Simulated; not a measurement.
## Quasiparticle gap of AsP (honeycomb bilayer)

Wanted: the gap of AsP (honeycomb bilayer) with a many-body correction, and the time that it takes.

Calculated with an electronic-structure code; PBE, then G0W0 on it, plane waves, PAW.

Most raw output is cut from this account.

**1. Starting point**

The cell holds 4 atoms: 2 P and 2 As. Cell: a = 3.440 Å, b = 3.440 Å, c = 39.100 Å, α = 90.0°, β = 90.0°, γ = 120.0°. Regions: layer 1 (PAs-hc), 2 atoms (1 P and 1 As); layer 2 (PAs-hc), 2 atoms (1 P and 1 As). Vacuum lies along c.

The start is a generated structure, not a measured one. At the settings of the band run the largest force is still 0.11 eV/Å. The default PAW set here is soft_2. Its files were made with PBE. The Coulomb interaction is cut off across the vacuum.

**2. Relaxation**

The structure is relaxed first.

This step: DFT, PBE-D3(BJ), plane waves, PAW.

input.yaml

```yaml
crystal:
  lattice:
    - [3.44, 0.0, 0.0]
    - [-1.72, 2.979127389, 0.0]
    - [0.0, 0.0, 39.1]
  atoms:
    - { symbol: P, position: [0.3333333333, 0.6666666667, 0.4578005116] }
    - { symbol: As, position: [0.6666666667, 0.3333333333, 0.4240409208] }
    - { symbol: P, position: [0.3333333333, 0.6666666667, 0.5759590792] }
    - { symbol: As, position: [0.6666666667, 0.3333333333, 0.5421994884] }
  periodic: [true, true, false]
kpoints:
  mp_grid: { grid: [9, 9, 1] }
hamiltonian:
  xc: pbe
  dispersion: d3bj
scf:
  occupations: { method: fermi_dirac, width: 0.02 }
relax:
  f_tol: 0.01
  max_steps: 100
  cell: {}
```

Launch:

```bash
$ dft run input.yaml --threads 4 --pin off --max-ram 17510MiB --backend cpu --events-out ev --progress --plain --runs-dir out
```

The job ended after 11 s (4 threads of Arm Neoverse V2, shared host; peak memory 0.63 GiB; 39 s of CPU time).

Relaxation path:

```csv
step,energy less that of the first step (eV),largest force component (eV/Å),volume (Å³)
1,0.0000,0.0487,400.70
2,-0.0075,0.1679,396.64
3,-0.0115,0.0262,398.27
4,-0.0119,0.0041,398.12
5*,-0.0118,0.0041,398.12
```

Relaxation steps marked * repeat the geometry before them on a plane-wave basis chosen anew for their cell, so energy and pressure can jump there.

Forces are held to the 6 operations that the run works with; a distortion that breaks them can't arise in this run.

```csv
cell as run,before,after,change
a (Å),3.440,3.429,-0.3 %
b (Å),3.440,3.429,-0.3 %
```

The atoms that moved most (Å, along periodic axes as changes of fractional coordinates times the final cell, across vacuum about the mean position):

```csv
atom,dx,dy,dz,length
P1,0.000,0.000,0.127,0.127
As4,0.000,0.000,-0.127,0.127
P3,0.000,0.000,-0.125,0.125
As2,0.000,0.000,0.125,0.125
```

Final coordinates:

```xyz
4
Lattice="3.4289 0.0000 0.0000 -1.7144 2.9695 0.0000 0.0000 0.0000 39.1000" Properties=species:S:1:pos:R:3
P     0.0000    1.9797   18.0269
As    1.7144    0.9898   16.7046
P     0.0000    1.9797   22.3953
As    1.7144    0.9898   21.0733
```

**3. Bands along the symmetry lines**

Levels along a band path and on the mesh show where this functional puts the band edges.

This step: DFT, PBE, plane waves, PAW.

The cell differs from the one that the last finished run ended in (c 39.100 → 34.600 Å).

input.yaml

```yaml
crystal:
  lattice:
    - [3.4288969082, 0.0, 0.0]
    - [-1.7144484541, 2.9695118294, 0.0]
    - [0.0, 0.0, 34.6]
  atoms:
    - { symbol: P, position: [0.3333333333, 0.6666666667, 0.4559815714] }
    - { symbol: As, position: [0.6666666667, 0.3333333333, 0.417764162] }
    - { symbol: P, position: [0.3333333333, 0.6666666667, 0.582235838] }
    - { symbol: As, position: [0.6666666667, 0.3333333333, 0.5440271961] }
  periodic: [true, true, false]
kpoints:
  mp_grid: { grid: [6, 6, 1] }
  band_path:
    path:
      - [0, 0, 0]
      - [0.5, 0, 0]
      - [0.3333333333333, 0.3333333333333, 0]
      - [0, 0, 0]
    npoints: 10
hamiltonian:
  xc: pbe
scf:
  occupations: { method: fermi_dirac, width: 0.02 }
  n_extra_bands: 5
output:
  eigenvalues: true
  forces: true
  stress: true
  write_density: true
  write_potential: true
  elf: true
  volumetric_format: npy
```

It took 3.8 s on 4 threads; peak memory 0.62 GiB; 14 s of CPU time.

Numbers from this step:

- filled bands: 20
- gap: 0.7667 eV
- valence top at: k = (0.067, 0.067, 0.000)
- conduction bottom at: k = (0.350, 0.000, 0.000)
- least direct gap: 1.542 eV
- cell height: 34.6 Å
- thickness between outer atoms: 5.691 Å
- ionisation potential (top face): 5.534 eV
- electron affinity (top face): 4.767 eV

Over mesh and path the gap is 0.767 eV, from k = (0.067, 0.067, 0.000) to k = (0.350, 0.000, 0.000). The least direct gap found is 1.542 eV, at k = (0.250, 0.000, 0.000). On the 6×6×1 mesh alone the same run gives 0.829 eV, so that mesh misses an edge of PBE: 0.829 − 0.767 = +0.062 eV.

Electronic bands along the path, in eV, zero at the top of the highest nominally filled band:

```csv
point,band 17,band 18,band 19,band 20,band 21,band 22,band 23,band 24
Γ,-0.85,-0.46,-0.46,-0.10,2.03,2.64,2.92,2.92
halfway,-2.11,-1.71,-1.39,-0.42,1.13,1.81,3.80,3.92
M,-2.89,-2.62,-2.49,-1.81,1.11,1.47,2.35,3.47
halfway,-3.61,-2.83,-2.58,-1.78,1.75,2.27,3.01,3.53
K,-3.07,-3.05,-2.21,-2.12,0.81,1.93,3.63,3.79
halfway,-3.31,-2.91,-1.29,-0.49,2.29,2.75,3.06,3.55
Γ,-0.85,-0.46,-0.46,-0.10,2.03,2.64,2.92,2.92
```

Electrostatic potential energy in the ca plane at fractional y = 0.333, with atoms of As within 0.2 Å of it. With pseudopotentials it is smooth inside the atoms' cores, unlike the true potential.

Ten even steps from '0' (-21 eV) to '9' (0 eV), each cell a mean:
```
99999999999999999862013678899862013678899999
99999999999999999721540478999721640478999999
99999999999999998616991278998616992278999999
99999999999999999714980378999714981378999999
99999999999999999840101578899840101578999999
99999999999999999875345667899875445667899999
99999999999999999988776556789988776556899999
99999999999999999988876545789998876545799999
99999999999999999887666656889987666666899999
```
Columns run along c (16.0 Å, from fractional 0.21 to 0.67 of the cell; values clipped at the 3rd and 97th percentile), rows up along a (3.4 Å). Atoms in or near the plane, at fractional coordinates: As at (0.42, 0.67), As at (0.54, 0.67).

Valence density in the ca plane at fractional y = 0.333, with atoms of As within 0.2 Å of it. It is the smooth field of the valence electrons, not physical close to the nuclei.

Ten steps, logarithmic in the rise over the least value, from '0' (0 e/Å³) to '9' (26 e/Å³), each cell a mean:
```
00000000000000000012222111000012222111000000
00000000000000000125763110000125763210000000
00000000000000000137995210000137995210000000
00000000000000000136984210000136984210000000
00000000000000000123442110000123442110000000
00000000000000000011222111000011222111000000
00000000000000000000111111100000111111100000
00000000000000000000011111100000011111100000
00000000000000000001111111000001111111000000
```
Columns run along c (16.0 Å, from fractional 0.21 to 0.67 of the cell), rows up along a (3.4 Å). Atoms in or near the plane, at fractional coordinates: As at (0.42, 0.67), As at (0.54, 0.67).

**4. One-shot GW**

G0W0 replaces the xc potential by a self-energy built once from the orbitals of the start. Levels are corrected in the window of bands that the input names, at points of the mesh.

This step: G0W0 on PBE, plane waves, PAW.

input.yaml, the sections that differ from step 3:

```yaml
kpoints:
  mp_grid: { grid: [6, 6, 1] }
scf:
  occupations: { method: fixed }
  convergence: { dr2_threshold: 1.0e-10 }
gw:
  n_empty_bands: 519
  ecut_chi: 75.0
  qp_bands: [v2, c2]
  qp_kpoints: band_edges
  screening: { model: contour_deformation }
# crystal, hamiltonian: as in step 3
# output: removed
```

It took 5.5 min on 4 threads; peak memory 5.6 GiB; 21 min of CPU time.

This step gave:

* bands summed: 539
* plane waves in the screening matrix: 559
* q-points in the mesh: 36
* G0W0 gap over the corrected points: 1.604 eV
* k of the valence top: 0, 0.1667, 0
* k of the conduction bottom: 0.3333, 0.3333, 0
* starting gap on the mesh: 0.8288 eV
* Z at the valence top: 0.7342
* Z at the conduction bottom: 0.7526
* least direct G0W0 gap over the corrected points: 2.683 eV

Over 6 of 7 irreducible mesh points the G0W0 gap is 1.604 eV, from k = (0.000, 0.167, 0.000) to k = (0.333, 0.333, 0.000). The PBE gap of this run on the mesh is 0.829 eV. Other states bound it: the two that bound the G0W0 gap lie 0.860 eV apart in PBE, so state for state the correction is 1.604 − 0.860 = +0.744 eV, while gap against gap it is 1.604 − 0.829 = +0.775 eV.

Labels follow the order of the start: v1 is the top filled band, c1 the lowest empty one; levels that stay degenerate share a row, the window can cut a multiplet, doubted levels are not marked in this list, bands outside the window were not corrected, and the list may be a part of the corrected levels. The levels before and after the correction (eV, zero at the valence-band top of each column):

```csv
,conduction bottom,valence top
Kohn-Sham,0.83,0.00
G0W0,1.60,0.00
```

```csv
,level,occupation,energy (eV)
Kohn-Sham,(0 0.167 0) v2,2,-1.137
Kohn-Sham,(0 0.167 0) v1,2,0.000
Kohn-Sham,(0 0.167 0) c1,0,1.816
Kohn-Sham,(0 0.167 0) c2,0,2.315
Kohn-Sham,(0.333 0.333 0) v2,2,-2.162
Kohn-Sham,(0.333 0.333 0) v1,2,-2.066
Kohn-Sham,(0.333 0.333 0) c1,0,0.860
Kohn-Sham,(0.333 0.333 0) c2,0,1.979
G0W0,(0 0.167 0) v2,2,-1.073
G0W0,(0 0.167 0) v1,2,0.000
G0W0,(0 0.167 0) c1,0,2.763
G0W0,(0 0.167 0) c2,0,3.257
G0W0,(0.333 0.333 0) v2,2,-2.181
G0W0,(0.333 0.333 0) v1,2,-2.078
G0W0,(0.333 0.333 0) c1,0,1.604
G0W0,(0.333 0.333 0) c2,0,2.810
```

The parts of the quasiparticle energy for the two states that bound the G0W0 gap, in eV on the run's own scale (QP = start + Σx + Σc − Vxc, with Σc at the quasiparticle energy):

```csv
edge,k,band,start,Σx,Σc,Vxc,Z,QP
valence top,"(0.000, 0.167, 0.000)",20,−5.150,−14.944,1.096,−13.390,0.734,−5.609
conduction bottom,"(0.333, 0.333, 0.000)",21,−4.290,−7.297,−3.272,−10.855,0.753,−4.005
```

**5. Spin-orbit coupling**

This run has two-component orbitals with spin-orbit coupling.

This step: DFT, PBE with spin-orbit coupling, plane waves, PAW.

input.yaml, the sections that differ from step 4:

```yaml
kpoints:
  mp_grid: { grid: [6, 6, 1] }
  band_path:
    path:
      - [0.0, 0.0, 0.0]
      - [0.5, 0.0, 0.0]
      - [0.3333333333, 0.3333333333, 0.0]
      - [0.0666666667, 0.0666666667, 0.0]
      - [0.35, 0.0, 0.0]
      - [0.25, 0.0, 0.0]
    npoints: 1
scf:
  occupations: { method: fermi_dirac, width: 0.02 }
  n_extra_bands: 10
magnetization:
  noncollinear: true
  spin_orbit: true
output:
  eigenvalues: true
  forces: true
  stress: true
  write_density: true
  write_potential: true
  elf: true
  volumetric_format: npy
# crystal, hamiltonian: as in step 4
# gw: removed
```

The job ended after 15 s (4 threads; peak memory 1.6 GiB; 58 s of CPU time).

Numbers from this step:

```yaml
gap: 0.7405 eV
valence_top_at: k = (0.067, 0.067, 0.000)
conduction_bottom_at: k = (0.350, 0.000, 0.000)
least_direct_gap: 1.506 eV
cell_height: 34.6 Å
thickness_between_outer_atoms: 5.691 Å
ionisation_potential_top_face: 5.524 eV
electron_affinity_top_face: 4.784 eV
```

Over mesh and listed points the gap is 0.740 eV, from k = (0.067, 0.067, 0.000) to k = (0.350, 0.000, 0.000). The least direct gap found is 1.506 eV, at k = (0.250, 0.000, 0.000). On the 6×6×1 mesh alone the same run gives 0.795 eV, so that mesh misses an edge of PBE+SOC: 0.795 − 0.740 = +0.055 eV. PBE+SOC against PBE: 0.740 − 0.767 = −0.027 eV, with the same mesh, set of files (read in its fully relativistic form for the spin-orbit run) and cutoff, and both edges at the same k points. The spin-orbit run sees mesh and listed points alone, so its gap is an upper bound: the coupling can move an edge off these points, the more so as this crystal has no centre of inversion, and the change over the zone, its sign included where it is small, is not known.

**6. The runs together**

Each gap is the least one over the points named; times are wall times on shared hosts, not benchmarks. A G0W0 time includes the run's own self-consistent start. Runs with listed points see these and the mesh alone, so an edge that moves elsewhere is missed. Rows marked * are further runs, not shown as steps, whose inputs differ from the G0W0 step on the same start in the columns given; solver thresholds can differ too.

```csv
level,mesh,"files, cutoff","bands summed, screening",points,gap (eV),valence top,conduction bottom,least direct gap (eV),time
PBE,6×6×1,"soft_2 PAW, 420 eV",-,mesh and path,0.767,"(0.067, 0.067, 0.000)","(0.350, 0.000, 0.000)",1.542,3.8 s
PBE+SOC,6×6×1,"soft_2 PAW, 420 eV",-,mesh and listed points,0.740,"(0.067, 0.067, 0.000)","(0.350, 0.000, 0.000)",1.506,15 s
G0W0@PBE*,6×6×1,"soft_2 PAW, 420 eV","230, 41 eV",6 of 7 irreducible mesh points,1.459,"(0.000, 0.167, 0.000)","(0.333, 0.333, 0.000)",2.595,57 s
G0W0@PBE,6×6×1,"soft_2 PAW, 420 eV","539, 75 eV",6 of 7 irreducible mesh points,1.604,"(0.000, 0.167, 0.000)","(0.333, 0.333, 0.000)",2.683,5.5 min
```

**7. Summary of results**

```yaml
pbe_gap_over_mesh_and_path: 0.767 eV, from k = (0.067, 0.067, 0.000) to k = (0.350, 0.000, 0.000)
g0w0_pbe_gap_over_6_of_7_irreducible_mesh_points: 1.604 eV, from k = (0.000, 0.167, 0.000) to k = (0.333, 0.333, 0.000)
pbe_soc_gap_over_mesh_and_listed_points: 0.740 eV
gw_settings: 6×6×1 mesh, 519 empty bands, screening to 75 eV
known_limits: finite bands, screening cutoff and k mesh; no spin-orbit coupling in G0W0
```

In words: Over 6 of 7 irreducible mesh points the G0W0 gap is 1.604 eV, from k = (0.000, 0.167, 0.000) to k = (0.333, 0.333, 0.000). The PBE gap of this run on the mesh is 0.829 eV. Other states bound it: the two that bound the G0W0 gap lie 0.860 eV apart in PBE, so state for state the correction is 1.604 − 0.860 = +0.744 eV, while gap against gap it is 1.604 − 0.829 = +0.775 eV. The valence state moves by −5.609 − (−5.150) = −0.459 eV and the conduction state by −4.005 − (−4.290) = +0.285 eV, on the run's own scale; with 230 bands the edge states move by −0.154 and +0.445 eV, so the split between the edges depends on the bands and cutoff. Over mesh and path, PBE puts the valence top at k = (0.067, 0.067, 0.000) and conduction bottom at k = (0.350, 0.000, 0.000), where no G0W0 correction was computed. The G0W0 gap over the whole zone is therefore not known from this run; at its settings it can only be equal to or under the 1.604 eV found, and no correction is carried over from another point. For the start itself the gap is 0.767 eV over mesh and path and 0.829 eV on the mesh of the G0W0 run. From 230 bands and 41 eV to 539 bands and 75 eV the gap moves by 1.604 − 1.459 = +0.145 eV; bands and screening cutoff rise together, so their parts are not told apart. Two runs can't test a law of convergence, so the limit is not known. PBE+SOC against PBE: 0.740 − 0.767 = −0.027 eV, with the same mesh, set of files (read in its fully relativistic form for the spin-orbit run) and cutoff, and both edges at the same k points. The spin-orbit run sees mesh and listed points alone, so its gap is an upper bound: the coupling can move an edge off these points, the more so as this crystal has no centre of inversion, and the change over the zone, its sign included where it is small, is not known. What spin-orbit coupling does to the G0W0 levels was not computed, so no sum with the G0W0 gap is formed. The G0W0 runs are scalar-relativistic. No pair of G0W0 runs that differ in the mesh alone is shown (6×6×1 is a supercell whose nearest images lie 21 Å apart), so the error from the mesh is not known here. G0W0 is shown with one set of atomic data (soft_2 PAW), so the error from the files is not known here.

[Paths, hosts, dates, memory and timing lines, banners, echoed tables and standing remarks are left out of the program output.]

[Logs are printed without paths, hosts, clocks, repeated set-up lines and the standing remarks that a program may print on its own settings, such as how far it seeks lower states.]

[Runs of the session that timed out or met a known fault of the program may be left out.]

[Cells called generated may have been cut or substituted from an entry of the Crystallography Open Database or the Materials Project.]

[Hosts, paths, dates, database ids (printed as entryN), source tags and the programs' standing remarks are cut or masked in the printed files.]
